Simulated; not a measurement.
# CCH3 on Nb(110), longbridge start, 2x2 cell: work function, bands and core levels

Aim: how the adsorbate changes the work function, the valence spectrum and the core levels in CCH3 on Nb(110), longbridge start, 2x2 cell.

Program: an electronic-structure code. Level of theory: DFT, PBE, plane-wave PAW, default files, scalar-relativistic. Results are calculated unless marked as measured.

Most raw output is cut from this account.

## (1) The starting structure

The cell holds 4 atoms: 4 Nb. Cell: a = 3.310 Å, b = 2.867 Å, c = 22.022 Å, α = 90.0°, β = 90.0°, γ = 54.7°. It derives from Nb. Vacuum lies along c.

## (2) The clean face

The clean face is the reference for what the added atoms change.

The input, input.yaml:

```yaml
crystal:
  lattice:
    - [3.31, 0.0, 0.0]
    - [1.655, 2.3405234457, 0.0]
    - [0.0, 0.0, 22.0215703372]
  atoms:
    - { symbol: Nb, position: [0.0, 0.0, 0.659424833] }
    - { symbol: Nb, position: [0.5, 0.0, 0.553141611] }
    - { symbol: Nb, position: [0.0, 0.0, 0.446858389] }
    - { symbol: Nb, position: [0.5, 0.0, 0.340575167] }
kpoints:
  mp_grid: { grid: [16, 16, 1] }
scf:
  occupations: { method: fermi_dirac, width: 0.05 }
  n_extra_bands: 12
hamiltonian:
  xc: pbe
  pseudopotentials: { kind: paw }
output:
  forces: true
  write_potential: true
  volumetric_format: []
  dos:
    projected: true
    de: 0.05
    e_range: [-30, 12]
    method: { smearing: { sigma: 0.1, scheme: gaussian } }
efield:
  axis: 3
  dipole_correction: true
relax:
  f_tol: 0.03
  max_steps: 50
  constraints: [{ sites: [2, 3] }]
```

On the command line:

```console
> dft run input.yaml --threads 8 --pin off --max-ram 20480MiB --backend cpu --events-out ev --progress --plain --runs-dir out
```

Wall time 4.8 s (8 threads of AMD EPYC 9R45, shared host); peak memory 0.94 GiB.

Relaxation path:

| step | energy less that of the first step (eV) | largest force component (eV/Å) |
| --- | --- | --- |
| 1 | 0.0000 | 0.4081 |
| 2 | -0.0008 | 0.5159 |
| 3 | -0.0245 | 0.0189 |
| 4 | -0.0245 | 0.0187 |

Forces are held to the 4 operations that the run works with; a distortion that breaks them can't arise in this run.

The atoms that moved most (Å):

```csv
atom,dx,dy,dz,length
Nb1,0.000,0.000,-0.101,0.101
Nb2,0.000,0.000,0.012,0.012
```

The relaxed structure:

```xyz
4
Lattice="3.3100 0.0000 0.0000 1.6550 2.3405 0.0000 0.0000 0.0000 22.0216" Properties=species:S:1:pos:R:3
Nb    0.0000    0.0000   14.4201
Nb    1.6550    0.0000   12.1932
Nb    0.0000    0.0000    9.8405
Nb    1.6550    0.0000    7.5000
```

This step gave:

* free energy: -18207.1281 eV
* energy at zero smearing: -18207.1062 eV
* smearing term TS: 0.04368 eV
* Fermi energy: 5.103 eV
* symmetry operations: 4
* zero of energy: Fermi level
* share of occupied states in no projected shell: 0.0074 of the occupied states in the window
* DOS at the Fermi level: 5.204 states/eV/cell
* work function, upper face: 4.479 eV
* work function, lower face: 4.537 eV

The DOS has structure finer than the step of the table below, so its rows give means over 2 eV, whole bins alone (the curve runs from -30.0 to 3.02 eV). Peaks (eV: height): total -2.7: 6.11, -1.5: 8.36, -0.5: 7.30, 1.7: 4.70; Nb 4d -2.4: 5.05, -1.5: 8.11, -0.5: 6.23, 1.7: 4.15; Nb 5s -3.4: 1.41, -2.7: 1.05, -0.5: 0.848, 0.1: 0.748; Nb 5p* 0.2: 0.340, 0.8: 0.302, 1.2: 0.310, 1.5: 0.378.

* holds the states left over by the projection beside any projected weight of its own. DOS against E, zero at the Fermi level; means over each step; values in states/eV/cell:

```
E (eV)   total   Nb 4d   Nb 5s   Nb 5p*  Nb 4p
    -8       0       0       0        0      0
    -6  0.0640  5.4e-4  0.0622  0.00118      0
    -4    1.47   0.806   0.631   0.0318      0
    -2    5.31    4.79   0.425   0.0987      0
     0    5.09    4.36   0.513    0.216      0
     2    4.59    4.12   0.231    0.239      0
```

The planar mean, electrostatic potential oscillates, so the rows of the table below give means over windows of 1 Å about each position, cut where the curve ends. Its maxima inside the range that stand out by 2 % of the span (Å: eV): 8.7: -0.996, 11.0: -0.981, 13.4: -2.06. Its minima: 7.5: -21.7, 9.8: -21.5, 12.2: -21.5, 14.4: -21.7.

From the Fermi level. Table of planar mean, electrostatic potential by z; means over each step:

```csv
z (Å),"planar mean, electrostatic potential (eV)"
0,4.51
1,4.53
2,4.54
3,4.53
4,4.51
5,4.26
6,2.00
7,-12.7
8,-12.5
9,-6.14
10,-17.5
11,-3.47
12,-17.2
13,-7.12
14,-14.1
15,-11.1
16,2.36
17,4.25
18,4.46
19,4.48
20,4.48
21,4.48
```

Recipe: projected DOS times atomic cross section and asymmetry factor (unpolarised light, 54.7° from the beam), occupied states only, Fermi edge at 20 K, a Lorentzian width of 0.1 eV growing by 0.03 eV per eV of binding energy, and a resolution of 0.35 eV. Each atom is damped by exp[−depth/(λ cos θ)], θ = 30° from the normal, λ from the universal curve. Curves are cut 10 eV under the photon energy, above any shell that the free atom's threshold puts out of reach, or at the lower edge of the window: 11.2 eV at 21.2 eV, 30 eV at 60 eV, 30 eV at 250 eV, 30 eV at 1486.7 eV and 30 eV at 5950 eV. Matrix elements of the solid and inelastic losses aren't modelled, nor non-dipole terms, which matter above 3 keV.

How the area divides among the shells (%):

```csv
shell,21.2 eV,60 eV,250 eV,1486.7 eV,5950 eV
Nb 5s,0.1,2.1,1.6,3.1,9.8
Nb 4p,0.0,21.3,15.4,37.7,64.2
Nb 4d,99.9,76.5,83.0,59.1,25.7
```

The window's lower edge cuts through Nb 4p, so the shares at energies that reach it are artefacts of the cut.

Cross sections used, in Mb an electron:

```
shell  21.2 eV  60 eV  250 eV  1486.7 eV  5950 eV
Nb 5s    0.024  0.022  0.0038     2.0e-4   1.3e-5
Nb 4p        -   0.25   0.041     0.0026   9.4e-5
Nb 4d      5.1   0.14   0.034     6.5e-4   5.9e-6
```

At the Fermi level the DOS is 5.20 states/eV a cell, and on the broadened curves Nb 4d holds 85 % of the total there.

## (3) Relaxation

System of this step: Nb16H3C2. The cell holds 21 atoms: 3 H, 2 C and 16 Nb. Its edges and angles: a = 6.620 Å, b = 5.733 Å, c = 24.902 Å, α = 90.0°, β = 90.0°, γ = 54.7°. It derives from Nb. How the cell was made: adsorbate; added: CCH3; site: longbridge; coverage 0.25 monolayer; cell: 2x2; on one face. Regions: ad, 5 atoms (3 H and 2 C); L1, 4 atoms (4 Nb); L2, 4 atoms (4 Nb); L3, 4 atoms (4 Nb); rest, 4 atoms (4 Nb). Vacuum lies along c.

The cut or typed positions aren't at rest, and spectra shift with geometry, so the relaxation comes first. 8 atoms are held to stand for the bulk. A dipole correction cancels the field between unlike faces.

The input, input.yaml:

```yaml
crystal:
  lattice:
    - [6.62, 0.0, 0.0]
    - [3.31, 4.6810468915, 0.0]
    - [0.0, 0.0, 24.9015703372]
  atoms:
    - { symbol: H, position: [0.408091479, 0.0, 0.698814175] }
    - { symbol: H, position: [0.08073376, 0.190128409, 0.698814175] }
    - { symbol: H, position: [0.270590153, 0.809871591, 0.698814175] }
    - { symbol: C, position: [0.250397037, 0.0, 0.683554093] }
    - { symbol: C, position: [0.251383675, 0.0, 0.623316928] }
    - { symbol: Nb, position: [0.0, 0.0, 0.583158819] }
    - { symbol: Nb, position: [0.5, 0.0, 0.583158819] }
    - { symbol: Nb, position: [0.0, 0.5, 0.583158819] }
    - { symbol: Nb, position: [0.5, 0.5, 0.583158819] }
    - { symbol: Nb, position: [0.75, 0.5, 0.489167821] }
    - { symbol: Nb, position: [0.25, 0.5, 0.489167821] }
    - { symbol: Nb, position: [0.75, 0.0, 0.489167821] }
    - { symbol: Nb, position: [0.25, 0.0, 0.489167821] }
    - { symbol: Nb, position: [0.0, 0.0, 0.395176823] }
    - { symbol: Nb, position: [0.5, 0.0, 0.395176823] }
    - { symbol: Nb, position: [0.0, 0.5, 0.395176823] }
    - { symbol: Nb, position: [0.5, 0.5, 0.395176823] }
    - { symbol: Nb, position: [0.75, 0.5, 0.301185825] }
    - { symbol: Nb, position: [0.25, 0.5, 0.301185825] }
    - { symbol: Nb, position: [0.75, 0.0, 0.301185825] }
    - { symbol: Nb, position: [0.25, 0.0, 0.301185825] }
kpoints:
  mp_grid: { grid: [6, 6, 1] }
scf:
  occupations: { method: fermi_dirac, width: 0.05 }
  n_extra_bands: 16
hamiltonian:
  xc: pbe
  pseudopotentials: { kind: paw }
output:
  forces: true
  write_potential: true
  volumetric_format: []
efield:
  axis: 3
  dipole_correction: true
relax:
  f_tol: 0.03
  max_steps: 45
  constraints: [{ sites: [13, 14, 15, 16, 17, 18, 19, 20] }]
```

It took 49 s on 8 threads; peak memory 4.2 GiB.

The steps of the relaxation:

```
step  energy less that of the first step (eV)  largest force component (eV/Å)
   1                                   0.0000                          3.0121
   2                                  -0.6190                          1.0613
   3                                  -0.8062                          0.3276
   4                                  -0.8256                          0.2558
   5                                  -0.8315                          0.0979
   6                                  -0.8319                          0.0126
   7                                  -0.8319                          0.0126
```

The atoms that moved most (Å):

```csv
atom,dx,dy,dz,length
H3,0.147,0.004,0.324,0.356
H2,0.146,-0.004,0.324,0.356
C4,0.130,0.000,0.254,0.286
H1,0.140,0.000,0.204,0.248
C5,-0.018,0.000,0.242,0.243
Nb8,-0.008,-0.119,-0.047,0.129
Nb9,-0.008,0.119,-0.047,0.128
Nb7,0.019,0.000,-0.057,0.061
```

Numbers from this step:

```yaml
free_energy: -73379.0635 eV
energy_at_zero_smearing: -73378.9777 eV
smearing_term_ts: 0.1715 eV
fermi_energy: 4.480 eV
symmetry_operations: 1
work_function_upper_face: 3.907 eV
work_function_lower_face: 4.533 eV
```

The relaxation ends 40 meV an atom lower, with a largest force component of 0.013 eV/Å on the free atoms. For the work function, upper face, step 2 gave 4.48 eV; this run, with 21 atoms, gives 3.91 eV (-13 %).

## (4) Layer-resolved bands, DOS and potential

This is the main run. States are solved along the surface zone's path and weighed by where they lie along the normal, since photoemission sees the top layers. The cell holds 4 small cells, so the bands are unfolded.

The input, input.yaml:

```yaml
crystal:
  lattice:
    - [6.62, 0.0, 0.0]
    - [3.31, 4.6810468915, 0.0]
    - [0.0, 0.0, 24.9015703372]
  atoms:
    - { symbol: H, position: [0.4292983412, -6.95368e-05, 0.7070191987] }
    - { symbol: H, position: [0.1032518344, 0.1893259972, 0.7118354236] }
    - { symbol: H, position: [0.2923782033, 0.8108321199, 0.7118439113] }
    - { symbol: C, position: [0.2700568941, 2.15504e-05, 0.6937599228] }
    - { symbol: C, position: [0.2486348548, 5.2751e-06, 0.6330502274] }
    - { symbol: Nb, position: [-0.005095105, -1.73763e-05, 0.5814270742] }
    - { symbol: Nb, position: [0.5029514373, -1.79991e-05, 0.5808549818] }
    - { symbol: Nb, position: [0.011569852, 0.4744901721, 0.5812771664] }
    - { symbol: Nb, position: [0.4860747647, 0.5254769444, 0.5812753734] }
    - { symbol: Nb, position: [0.7498828132, 0.4994735027, 0.4897109251] }
    - { symbol: Nb, position: [0.2493961765, 0.5004501759, 0.4897106425] }
    - { symbol: Nb, position: [0.7490998335, -3.87323e-05, 0.4889159828] }
    - { symbol: Nb, position: [0.2498259758, -3.5709e-05, 0.4886415694] }
    - { symbol: Nb, position: [0.0, 0.0, 0.395176823] }
    - { symbol: Nb, position: [0.5, 0.0, 0.395176823] }
    - { symbol: Nb, position: [0.0, 0.5, 0.395176823] }
    - { symbol: Nb, position: [0.5, 0.5, 0.395176823] }
    - { symbol: Nb, position: [0.75, 0.5, 0.301185825] }
    - { symbol: Nb, position: [0.25, 0.5, 0.301185825] }
    - { symbol: Nb, position: [0.75, 0.0, 0.301185825] }
    - { symbol: Nb, position: [0.25, 0.0, 0.301185825] }
kpoints:
  mp_grid: { grid: [8, 8, 1] }
scf:
  occupations: { method: fermi_dirac, width: 0.05 }
  n_extra_bands: 22
hamiltonian:
  xc: pbe
  pseudopotentials: { kind: paw }
output:
  forces: true
  write_potential: true
  volumetric_format: []
  efg: { contact_densities: true }
  dos:
    projected:
      site_lists:
        adsorbate: [0, 1, 2, 3, 4]
        layer_1: [5, 6, 7, 8]
        layer_2: [9, 10, 11, 12]
        layer_3: [13, 14, 15, 16]
        other_layers: [17, 18, 19, 20]
    de: 0.05
    e_range: [-30, 12]
    method: { smearing: { sigma: 0.15, scheme: gaussian } }
  eigenstates:
    kpoints:
      - [0.0, 0.0, 0.0]
      - [-0.125, 0.0, 0.0]
      - [-0.25, 0.0, 0.0]
      - [-0.375, 0.0, 0.0]
      - [0.5, 0.0, 0.0]
      - [0.375, 0.0, 0.0]
      # [... 26 more points ...]
      - [-0.14285714, 0.14285714, 0.0]
      - [-0.07142857, 0.07142857, 0.0]
    e_range: [-8.0, 4.0]
    unfold:
      supercell_matrix: [[2, 0, 0], [0, 2, 0], [0, 0, 1]]
      layers:
        axis: 3
        edges: [0.140553, 0.396757, 0.401908, 0.607137, 0.607237, 0.872475]
efield:
  axis: 3
  dipole_correction: true
```

It took 47 s on 8 threads; peak memory 6.3 GiB.

This step gave:

* free energy: -73379.0178 eV
* energy at zero smearing: -73378.9256 eV
* smearing term TS: 0.1843 eV
* Fermi energy: 4.484 eV
* share of occupied states in no projected shell: 0.0078 of the occupied states in the window
* DOS at the Fermi level: 22.69 states/eV/cell
* work function, upper face: 3.903 eV
* work function, lower face: 4.541 eV

A(k,E), total over k along the path and E. Zero: Fermi level.

Ten even steps from '0' (0.0 eV⁻¹) to '9' (7.2 eV⁻¹), each cell a mean:
```
310301446643420120234422210233
010122124321011021111432221210
121044335621113014334210122121
322135687521232113565112423323
224455569212222445558954222442
125976654310012688665663334511
114531133333312552124554245321
786444320221278544432157544667
321011100321232101110134566434
112200001532211210000143667331
432320003464332231000325521434
233121022146433213003121000153
433113420203543221441210000013
000211111000000011112000000000
000011200000000010110100000000
000011021000000012111100000000
000002210000000001221000000000
000000100000000000110000000000
111100011111111110000111111111
000000000000000000000000000000
000000000000000000000000000000
000000000000000000000000000000
```
Columns: k along the path (Å⁻¹) from 0 to 5.89 (not evenly spaced); rows upwards: E (eV) from -7.7 to 1.82.

A(k,E), top over k along the path and E. Zero: Fermi level.

Values in eV⁻¹, 12 rows by 16 columns, each cell a mean:
```
0.18 0.15 0.14 0.21 0.17 0.25 0.17 0.15 0.18 0.14 0.19 0.15 0.21 0.14 0.13 0.21
0.13 0.10 0.25 0.26 0.26 0.13 0.11 0.14 0.10 0.27 0.28 0.21 0.10 0.09 0.16 0.13
0.22 0.29 0.38 0.48 0.36 0.16 0.14 0.23 0.30 0.40 0.48 0.35 0.18 0.25 0.22 0.21
0.13 0.24 0.21 0.16 0.14 0.16 0.20 0.13 0.26 0.19 0.17 0.18 0.20 0.19 0.18 0.14
0.28 0.17 0.13 0.14 0.15 0.27 0.25 0.27 0.15 0.13 0.14 0.16 0.25 0.25 0.28 0.29
0.11 0.14 0.09 0.04 0.19 0.24 0.13 0.11 0.14 0.07 0.05 0.16 0.25 0.25 0.23 0.14
0.16 0.12 0.10 0.11 0.07 0.08 0.16 0.16 0.10 0.11 0.11 0.10 0.06 0.06 0.07 0.15
0.03 0.04 0.04 0.04 0.03 0.02 0.04 0.03 0.04 0.04 0.05 0.03 0.02 0.02 0.02 0.03
0.12 0.19 0.19 0.13 0.20 0.18 0.11 0.13 0.20 0.18 0.15 0.21 0.19 0.19 0.18 0.11
0.47 0.30 0.29 0.35 0.30 0.37 0.50 0.45 0.27 0.31 0.34 0.29 0.36 0.38 0.39 0.47
0.23 0.24 0.18 0.14 0.22 0.27 0.24 0.24 0.23 0.17 0.15 0.22 0.26 0.28 0.28 0.22
0.01 0.01 0.01 0.00 0.01 0.01 0.01 0.01 0.01 0.01 0.01 0.01 0.01 0.01 0.01 0.01
```
Columns: k along the path (Å⁻¹) from 0 to 5.89 (not evenly spaced); rows upwards: E (eV) from -7.7 to 1.82.

A(k,E), middle over k along the path and E. Zero: Fermi level.

Ten even steps from '_' (0.00 eV⁻¹) to '@' (3.81 eV⁻¹), each cell a mean:
```
::____::__..==--##**==::--::__....__::--====::..::____::::::
__..__..::::..::==--::____..____..........--::..::::..::..__
..::..__--==----==++........::__..==----==..____..__........
--::::..--++##%%##--....::::::....--++##++....--::....::::--
::::--====++++++@@::..::::::--====++++++%%@@++--..::::====::
..::++%%##++====--==..____..::**####====--++**------====::..
....==++::....----::------..::++==::....--++++==--==++--::..
**##**======--::__::::..::####**======----..==++++====******
==--..........__..--::::--==::..........__..--==++****======
....::::________..==--::......::::________::====**##@@--::..
::::::--::______--==**--::::::::--..______--::**##--..++::--
::--::..::..__::::..++**----==::..--..__--..::..______..**--
++====....--==::__::__==##++==--....====..::..__________..==
______::....__....____________............__________________
________..__..__..______________..__....__::________________
________....__....______________......__....________________
________..::::::__________________..::::::__________________
____________::______________________....____________________
____________________________________________________________
____________________________________________________________
____________________________________________________________
____________________________________________________________
```
Columns: k along the path (Å⁻¹) from 0 to 5.89 (not evenly spaced); rows upwards: E (eV) from -7.7 to 1.82.

A(k,E), bottom over k along the path and E. Zero: Fermi level.

Ten even steps from '0' (0.00 eV⁻¹) to '9' (3.17 eV⁻¹), each cell a mean:
```
310301445634430120234423200233
010121024431011011110443210221
121033335521013013334200253121
211024456631221103444001624522
123344368211112334436745212321
014977865210002697786863224410
014431122323301442124453134220
776333310210277533331158644567
210000000210121000000013555322
012100000332101210000133455330
532310003355343231000323310235
233121022035423213003110000032
211112320102321121331210000002
000112111000000012112000000000
000011200000000010120100000000
000011010000000001111000000000
000001100000000000110000000000
000000000000000000000000000000
000000000000000000000000000000
000000000000000000000000000000
000000000000000000000000000000
000000000000000000000000000000
```
Columns: k along the path (Å⁻¹) from 0 to 5.89 (not evenly spaced); rows upwards: E (eV) from -7.7 to 1.82.

Peaks of A(k,E) at the labelled points: for each region the eleven nearest the zero at most, each over 6 % of that point's highest, less those above the energy where the solved bands run out; weight and spread sum the levels within three half widths or 0.3 eV, so near peaks share levels. Peaks of the spectral function, the first 40 of 200 rows:

```
point  weight on  E (eV)  A (1/eV)  weight near the peak  rms spread of levels (eV)
(½,0)      total   -1.92     2.367                  1.29                      0.169
(½,0)      total   -1.58     11.33                 3.348                      0.072
(½,0)      total   -1.04     1.336                 0.226                       0.06
(½,0)      total   -0.62     2.288                 0.394                      0.079
(½,0)      total   -0.16     0.832                 0.732                      0.127
(½,0)      total    0.08     4.584                 1.175                       0.08
(½,0)      total    0.16     4.198                 1.355                      0.115
(½,0)      total     0.4     2.504                 1.159                      0.145
(½,0)      total    0.48     2.982                 0.674                      0.053
(½,0)      total    0.84     2.201                 0.361                      0.019
(½,0)      total    1.64     6.796                 1.448                       0.05
(½,0)        top   -2.02     0.602                 0.169                      0.058
(½,0)        top   -1.92     0.668                  0.19                      0.114
(½,0)        top   -1.46     0.531                 0.119                      0.082
(½,0)        top   -1.02     0.329                 0.062                      0.048
(½,0)        top    0.08     0.674                 0.169                      0.101
(½,0)        top    0.38     0.281                 0.106                      0.136
(½,0)        top    0.46      0.22                 0.059                      0.059
(½,0)        top    0.82     0.205                 0.035                      0.022
(½,0)        top    1.62     0.991                 0.181                      0.031
(½,0)     middle   -2.02     1.545                 0.339                      0.057
(½,0)     middle   -1.92     1.391                 0.853                      0.169
(½,0)     middle    -1.6     5.962                 1.728                      0.075
(½,0)     middle   -1.48     4.001                 1.741                       0.08
(½,0)     middle   -1.06     0.818                 0.139                      0.065
(½,0)     middle   -0.62      1.52                 0.263                      0.076
(½,0)     middle    0.08     2.621                 0.617                      0.071
(½,0)     middle     0.4     1.335                  0.58                      0.143
(½,0)     middle    0.48     1.615                 0.367                      0.055
(½,0)     middle    0.84     1.171                  0.19                      0.018
(½,0)     middle    1.62     2.679                 0.545                      0.048
(½,0)     bottom    -2.7     4.651                 0.835                      0.048
(½,0)     bottom   -2.02     0.323                 0.036                       0.05
(½,0)     bottom   -1.58     5.042                 1.427                      0.065
(½,0)     bottom   -0.62     0.578                 0.099                      0.086
(½,0)     bottom    0.08     1.231                 0.372                      0.079
(½,0)     bottom    0.16      1.63                 0.432                       0.11
(½,0)     bottom    0.48     1.106                 0.238                      0.049
(½,0)     bottom    0.84     0.805                 0.131                      0.019
(½,0)     bottom    1.66      3.51                 0.716                      0.051
```

(Continued in part 2 of 3.)

[Logs are printed without paths, hosts, clocks, repeated set-up lines and the standing remarks that a program may print on its own settings, such as how far it seeks lower states.]

[Hosts, paths, dates, database ids (printed as entryN), source tags and the programs' standing remarks are cut or masked in the printed files.]

[Maps of the electrostatic potential energy from the program leave out the sawtooth potential of an applied field or a dipole correction, so their vacuum need not be flat; work functions include it.]
